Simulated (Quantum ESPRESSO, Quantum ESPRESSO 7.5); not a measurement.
# ZnSe, zinc blende or diamond type, strained in the (001) plane, stepped through biaxial strain in the plane

Aim: how the results for ZnSe, zinc blende or diamond type, strained in the (001) plane change with biaxial strain in the plane.

Method: plane-wave DFT, PBE, GBRV ultrasoft pseudopotentials, in Quantum ESPRESSO 7.5.

## 1. The starting structure

It takes space group F-43m (No. 216, cubic). The conventional cell has a = 5.740 Å, b = 5.740 Å, c = 5.740 Å, α = 90.00°, β = 90.00°, γ = 90.00°. Zn has 4 Se at 2.49 Å nearest. Nearest to Se lie 4 Zn at 2.49 Å. Farther neighbours and most contacts between anions are not listed.

Set-up: The cubic cell is relaxed first; each member is held at its strain in the plane while the axis along [001] relaxes. pwcond (ikind = 0) gives the complex bands along [001] at three points across. Fixed occupations.

Members -2, -1, 0, 1 and 2 took the same steps and show in the table alone.

## 2. Relaxing cell and ions of the reference

The bulk crystal is relaxed in cell and atoms; the members are built on its lattice constants.

ref.vc.in

```
&control
  prefix = 'ref.vc'
  outdir = './out'
  pseudo_dir = './pseudo'
  nstep = 40
  forc_conv_thr = 0.001
  calculation = 'vc-relax'
/
&system
  ibrav = 0
  nat = 4
  ntyp = 2
  ecutwfc = 50
  ecutrho = 250
  occupations = 'fixed'
/
&electrons
  conv_thr = 1e-10
  mixing_beta = 0.6
  electron_maxstep = 120
/
&ions
/
&cell
  press_conv_thr = 0.2
/
ATOMIC_SPECIES
  Zn  65.3800  zn_pbe_v1.uspp.F.UPF
  Se  78.9710  se_pbe_v1.uspp.F.UPF
CELL_PARAMETERS angstrom
  4.05879292401078 0.00000000000000 0.00000000000000
  0.00000000000000 4.05879292401078 0.00000000000000
  0.00000000000000 0.00000000000000 5.74000000000000
ATOMIC_POSITIONS crystal
  Zn  0.000000000000 0.000000000000 0.000000000000
  Se  0.500000000000 0.000000000000 0.250000000000
  Zn  0.500000000000 0.500000000000 0.500000000000
  Se  0.000000000000 0.500000000000 0.750000000000
K_POINTS automatic
  6 6 6 0 0 0
```

The run is started by

```console
$ OMP_NUM_THREADS=1 mpirun -n 4 pw.x -nk 4 -in ref.vc.in > ref.vc.out
```

The program printed:

```text
Program PWSCF v.7.5 starts
[citation notice left out]

     Parallel version (MPI & OpenMP), running on       4 processor cores
     Number of MPI processes:                 4
     Threads/MPI process:                     1

     MPI processes distributed on     1 nodes
[...]
Current dimensions of program PWSCF are:
     Max number of different atomic species (ntypx) = 10
     Max number of k-points (npk) =  40000
     Max angular momentum in pseudopotentials (lmaxx) =  4
     Found identity + ( -0.5000 -0.5000 -0.5000) symmetry
     This is a supercell, fractional translations are disabled
     Message from routine setup:
     using ibrav=0 with symmetry is DISCOURAGED, use correct ibrav instead

     K-points division:     npool     =       4
     Subspace diagonalization in iterative solution of the eigenvalue problem:
     a serial algorithm will be used

     G-vector sticks info
     --------------------
     sticks:   dense  smooth     PW     G-vecs:    dense   smooth      PW
     Sum        1177     949    277                42607    30637    4911

     Using Slab Decomposition

     bravais-lattice index     =            0
     lattice parameter (alat)  =       7.6700  a.u.
     unit-cell volume          =     638.1199 (a.u.)^3
     number of atoms/cell      =            4
     number of atomic types    =            2
     number of electrons       =        52.00
     number of Kohn-Sham states=           26
     kinetic-energy cutoff     =      50.0000  Ry
     charge density cutoff     =     250.0000  Ry
     scf convergence threshold =      1.0E-10
     mixing beta               =       0.6000
     number of iterations used =            8  plain     mixing
     energy convergence thresh.=      1.0E-04
     force convergence thresh. =      1.0E-03
     press convergence thresh. =      2.0E-01
     Exchange-correlation= SLA  PW   PBE  PBE
                           (   1   4   3   4   0   0   0)
     nstep                     =           40

     celldm(1)=   7.670007  celldm(2)=   0.000000  celldm(3)=   0.000000
     celldm(4)=   0.000000  celldm(5)=   0.000000  celldm(6)=   0.000000

     crystal axes: (cart. coord. in units of alat)
               a(1) = (   1.000000   0.000000   0.000000 )
               a(2) = (   0.000000   1.000000   0.000000 )
               a(3) = (   0.000000   0.000000   1.414214 )

     reciprocal axes: (cart. coord. in units 2 pi/alat)
               b(1) = (  1.000000  0.000000  0.000000 )
               b(2) = (  0.000000  1.000000  0.000000 )
               b(3) = (  0.000000  0.000000  0.707107 )

     PseudoPot. # 1 for Zn read from file:
     ./pseudo/zn_pbe_v1.uspp.F.UPF
     Pseudo is Ultrasoft, Zval = 20.0
     Generated by new atomic code, or converted to UPF format
     Using radial grid of  943 points,  6 beta functions with:
                l(1) =   0
                l(2) =   0
                l(3) =   1
                l(4) =   1
                l(5) =   2
                l(6) =   2
     Q(r) pseudized with  8 coefficients,  rinner =    1.100   1.100   1.100
                                                       1.100   1.100

     PseudoPot. # 2 for Se read from file:
     ./pseudo/se_pbe_v1.uspp.F.UPF
     Pseudo is Ultrasoft + core correction, Zval =  6.0
     Generated by new atomic code, or converted to UPF format
     Using radial grid of  877 points,  6 beta functions with:
                l(1) =   0
                l(2) =   0
                l(3) =   1
                l(4) =   1
                l(5) =   2
                l(6) =   2
     Q(r) pseudized with  8 coefficients,  rinner =    1.300   1.300   1.300
                                                       1.300   1.300

     atomic species   valence    mass     pseudopotential
     Zn               20.00    65.38000     Zn( 1.00)
     Se                6.00    78.97100     Se( 1.00)

      8 Sym. Ops. (no inversion) found

   Cartesian axes

     site n.     atom                  positions (alat units)
         1        Zn     tau(   1) = (   0.0000000   0.0000000   0.0000000  )
         2        Se     tau(   2) = (   0.5000000   0.0000000   0.3535534  )
         3        Zn     tau(   3) = (   0.5000000   0.5000000   0.7071068  )
         4        Se     tau(   4) = (   0.0000000   0.5000000   1.0606602  )

     number of k points=    40
                       cart. coord. in units 2pi/alat
        k(    1) = (   0.0000000   0.0000000   0.0000000), wk =   0.0092593
        k(    2) = (   0.0000000   0.0000000   0.1178511), wk =   0.0185185
        k(    3) = (   0.0000000   0.0000000   0.2357023), wk =   0.0185185
        k(    4) = (   0.0000000   0.0000000  -0.3535534), wk =   0.0092593
        k(    5) = (   0.0000000   0.1666667   0.0000000), wk =   0.0370370
        k(    6) = (   0.0000000   0.1666667   0.1178511), wk =   0.0740741
        k(    7) = (   0.0000000   0.1666667   0.2357023), wk =   0.0740741
        k(    8) = (   0.0000000   0.1666667  -0.3535534), wk =   0.0370370
        k(    9) = (   0.0000000   0.3333333   0.0000000), wk =   0.0370370
        k(   10) = (   0.0000000   0.3333333   0.1178511), wk =   0.0740741
[...]
k(   40) = (  -0.5000000  -0.5000000  -0.3535534), wk =   0.0092593

     Dense  grid:    42607 G-vectors     FFT dimensions: (  40,  40,  60)

     Smooth grid:    30637 G-vectors     FFT dimensions: (  36,  36,  50)

     Estimated max dynamical RAM per process >      84.32 MB

     Estimated total dynamical RAM >     306.07 MB

     Initial potential from superposition of free atoms

     starting charge      51.9996, renormalised to      52.0000
     Starting wfcs are   34 randomized atomic wfcs

     total cpu time spent up to now is        2.5 secs

     per-process dynamical memory:    64.9 Mb

     Self-consistent Calculation

     iteration #  1     ecut=    50.00 Ry     beta= 0.60
     Davidson diagonalization with overlap
     ethr =  1.00E-02,  avg # of iterations =  1.0

     Threshold (ethr) on eigenvalues was too large:
     Diagonalizing with lowered threshold

     Davidson diagonalization with overlap
     ethr =  2.95E-04,  avg # of iterations =  2.0

     total cpu time spent up to now is        6.8 secs

     total energy              =   -1010.46775748 Ry
     estimated scf accuracy    <       0.14934437 Ry

     iteration #  2     ecut=    50.00 Ry     beta= 0.60
[...]
total energy              =   -1010.50871994 Ry
     estimated scf accuracy    <       0.06219138 Ry

     iteration #  3     ecut=    50.00 Ry     beta= 0.60
[...]
Se              -0.0000000000        0.5000000000        0.7500000021

[...]
NEW-OLD atomic charge density approx. for the potential
     New effective cutoffs (rho, wfc):  250.80   50.16

     total cpu time spent up to now is       70.6 secs

     per-process dynamical memory:    97.1 Mb

     Self-consistent Calculation

     iteration #  1     ecut=    50.00 Ry     beta= 0.60
     Davidson diagonalization with overlap
     ethr =  1.00E-06,  avg # of iterations =  2.0

     Threshold (ethr) on eigenvalues was too large:
     Diagonalizing with lowered threshold

     Davidson diagonalization with overlap
     ethr =  8.73E-10,  avg # of iterations =  4.4

     total cpu time spent up to now is       77.4 secs

     total energy              =   -1010.52176530 Ry
     estimated scf accuracy    <       0.00000031 Ry

[...]
iteration #  8     ecut=    50.00 Ry     beta= 0.60
[...]
End of self-consistent calculation

[...]
highest occupied level (ev):     5.9185

!    total energy              =   -1010.52176536 Ry
     estimated scf accuracy    <          9.4E-14 Ry

     The total energy is the sum of the following terms:
     one-electron contribution =    -947.91893281 Ry
     hartree contribution      =     485.92534568 Ry
     xc contribution           =    -143.84793340 Ry
     ewald contribution        =    -404.68024482 Ry

     convergence has been achieved in   8 iterations

     Forces acting on atoms (cartesian axes, Ry/au):

     atom    1 type  1   force =     0.00000000    0.00000000    0.00000000
     atom    2 type  2   force =     0.00000000    0.00000000    0.00000000
     atom    3 type  1   force =     0.00000000    0.00000000    0.00000000
     atom    4 type  2   force =     0.00000000    0.00000000   -0.00000000

     Total force =     0.000000     Total SCF correction =     0.000000
     SCF correction compared to forces is large: reduce conv_thr to get better values

     Computing stress (Cartesian axis) and pressure

          total   stress  (Ry/bohr**3)                   (kbar)     P=       -1.07
  -0.00000643  -0.00000000   0.00000000           -0.95       -0.00        0.00
  -0.00000000  -0.00000643   0.00000000           -0.00       -0.95        0.00
   0.00000000   0.00000000  -0.00000895            0.00        0.00       -1.32

     Energy error            =      2.2E-05 Ry
     Gradient error          =      3.2E-09 Ry/Bohr
     Cell gradient error     =      1.3E+00 kbar

     number of scf cycles    =   3
     number of bfgs steps    =   2

     enthalpy           old  =   -1010.5217435153 Ry
     enthalpy           new  =   -1010.5217653559 Ry

     CASE: enthalpy          _new < enthalpy          _old

     new trust radius        =       0.0036111826 bohr
     new conv_thr            =            1.0E-12 Ry

     new unit-cell volume =    634.05625 a.u.^3 (    93.95744 Ang^3 )
     density =      5.10232 g/cm^3

CELL_PARAMETERS (angstrom)
   4.050662197  -0.000000000   0.000000000
  -0.000000000   4.050662197   0.000000000
   0.000000000   0.000000000   5.726366446

ATOMIC_POSITIONS (crystal)
Zn               0.0000000000        0.0000000000        0.0000000000
Se               0.5000000000        0.0000000000        0.2499999981
Zn               0.5000000000        0.5000000000        0.5000000000
Se               0.0000000000        0.5000000000        0.7500000019

[...]
NEW-OLD atomic charge density approx. for the potential
     New effective cutoffs (rho, wfc):  251.16   50.23

     total cpu time spent up to now is      102.2 secs

     per-process dynamical memory:    97.1 Mb

[...]
!    total energy              =   -1010.52176972 Ry
[...]
Total force =     0.000000     Total SCF correction =     0.000000
[...]
Self-consistent Calculation

     iteration #  1     ecut=    50.00 Ry     beta= 0.60
     Davidson diagonalization with overlap
     ethr =  1.00E-06,  avg # of iterations =  8.5

     total cpu time spent up to now is      136.4 secs

     total energy              =   -1010.46949067 Ry
     estimated scf accuracy    <       0.14800288 Ry

[...]
iteration # 14     ecut=    50.00 Ry     beta= 0.60
[...]
End of self-consistent calculation

          k = 0.0000 0.0000 0.0000 (  3785 PWs)   bands (ev):

  -119.2160-119.2159 -73.3841 -73.3839 -73.3839 -73.3839 -73.3838 -73.3838
    -7.1260  -6.1377  -0.4928  -0.4928  -0.4926  -0.4448  -0.2590  -0.2590
    -0.1500  -0.1500  -0.1051   0.0170   1.3239   3.8635   3.8635   5.9417
     5.9417   5.9425

          k = 0.0000 0.0000 0.1181 (  3781 PWs)   bands (ev):

  -119.2159-119.2159 -73.3840 -73.3840 -73.3838 -73.3838 -73.3838 -73.3838
    -7.0688  -6.2151  -0.4953  -0.4802  -0.4802  -0.4507  -0.2787  -0.2787
    -0.1549  -0.1469  -0.1081  -0.0566   1.5979   3.9745   3.9745   5.1657
     5.7507   5.7507

          k = 0.0000 0.0000 0.2363 (  3784 PWs)   bands (ev):

  -119.2159-119.2159 -73.3841 -73.3840 -73.3839 -73.3839 -73.3838 -73.3838
    -6.9069  -6.4165  -0.4988  -0.4705  -0.4441  -0.4441  -0.3286  -0.3286
    -0.1665  -0.1459  -0.1387  -0.1163   2.2527   4.0991   4.2892   4.2892
     5.2905   5.2905

          k = 0.0000 0.0000-0.3544 (  3848 PWs)   bands (ev):

  -119.2160-119.2160 -73.3842 -73.3842 -73.3840 -73.3840 -73.3840 -73.3840
    -6.6715  -6.6715  -0.4920  -0.4920  -0.3898  -0.3898  -0.3898  -0.3898
    -0.1728  -0.1728  -0.1276  -0.1276   3.1111   3.1111   4.7565   4.7565
     4.7565   4.7565

          k = 0.0000 0.1670 0.0000 (  3771 PWs)   bands (ev):

  -119.2159-119.2159 -73.3840 -73.3840 -73.3838 -73.3838 -73.3838 -73.3838
    -7.0141  -6.1404  -0.4857  -0.4779  -0.4693  -0.4159  -0.2776  -0.2463
    -0.1553  -0.1475  -0.1177   0.0676   1.3526   3.3085   4.0362   4.5710
     5.5492   5.8604

          k = 0.0000 0.1670 0.1181 (  3787 PWs)   bands (ev):

  -119.2159-119.2159 -73.3841 -73.3840 -73.3839 -73.3839 -73.3838 -73.3838
    -6.9619  -6.2064  -0.4736  -0.4681  -0.4679  -0.4190  -0.2967  -0.2627
    -0.1515  -0.1514  -0.1173  -0.0043   1.5314   3.5000   4.0730   4.1368
     5.7026   5.7035

[...]
highest occupied level (ev):     5.9425

!    total energy              =   -1010.52169766 Ry
     estimated scf accuracy    <          4.2E-13 Ry

     The total energy is the sum of the following terms:
     one-electron contribution =    -947.49062330 Ry
     hartree contribution      =     485.74862745 Ry
     xc contribution           =    -143.85104672 Ry
     ewald contribution        =    -404.92865510 Ry

     convergence has been achieved in  14 iterations

     Forces acting on atoms (cartesian axes, Ry/au):

     atom    1 type  1   force =     0.00000000    0.00000000    0.00000000
     atom    2 type  2   force =     0.00000000    0.00000000   -0.00000001
     atom    3 type  1   force =     0.00000000    0.00000000    0.00000000
     atom    4 type  2   force =     0.00000000    0.00000000    0.00000001

     Total force =     0.000000     Total SCF correction =     0.000000
     SCF correction compared to forces is large: reduce conv_thr to get better values

     Computing stress (Cartesian axis) and pressure

          total   stress  (Ry/bohr**3)                   (kbar)     P=       -0.07
   0.00000025   0.00000000   0.00000000            0.04        0.00        0.00
   0.00000000   0.00000025   0.00000000            0.00        0.04        0.00
   0.00000000   0.00000000  -0.00000196            0.00        0.00       -0.29

[...]
=------------------------------------------------------------------------------=
   JOB DONE.
=------------------------------------------------------------------------------=
```

Wall time 3 min (4 MPI ranks of Arm Neoverse N1, shared host); peak memory 0.48 GiB; 12 min of CPU time.

Relaxation path:

```csv
step,energy less that of the first step (eV),largest force (eV/Å),volume (Å³)
1,0.0000,0.0000,94.56
2,-0.0003,0.0000,94.39
3,-0.0006,0.0000,94.13
4,-0.0007,0.0000,93.96
5,0.0003,0.0000,93.96
```

```csv
cell as run,before,after,change
a (Å),4.059,4.051,-0.2 %
b (Å),4.059,4.051,-0.2 %
c (Å),5.740,5.726,-0.2 %
volume (Å³/atom),23.64,23.49,-0.6 %
```

The relaxed structure:

```xyz
4
Lattice="4.0507 0.0000 0.0000 0.0000 4.0507 0.0000 0.0000 0.0000 5.7264" Properties=species:S:1:pos:R:3 pbc="T T T"
Zn    0.0000    0.0000    0.0000
Se    2.0253    0.0000    1.4316
Zn    2.0253    2.0253    2.8632
Se    0.0000    2.0253    4.2948
```

 The last row is no step: it is a fresh SCF in the final cell with a new plane-wave basis, +1 meV from the row before.

Numbers from this step:

- free energy: -13748.8481 eV
- valence top, on the run's zero: 5.942 eV

(Continued in part 2 of 5.)

[Logs are printed without paths, hosts, clocks, repeated set-up lines and the standing remarks that a program may print on its own settings, such as how far it seeks lower states.]

[Hosts, paths, dates, database ids (printed as entryN), source tags and the programs' standing remarks are cut or masked in the printed files.]

[Maps of the electrostatic potential energy from the unnamed code leave out the sawtooth potential of an applied field or a dipole correction, so their vacuum need not be flat; planar profiles and work functions include it.]
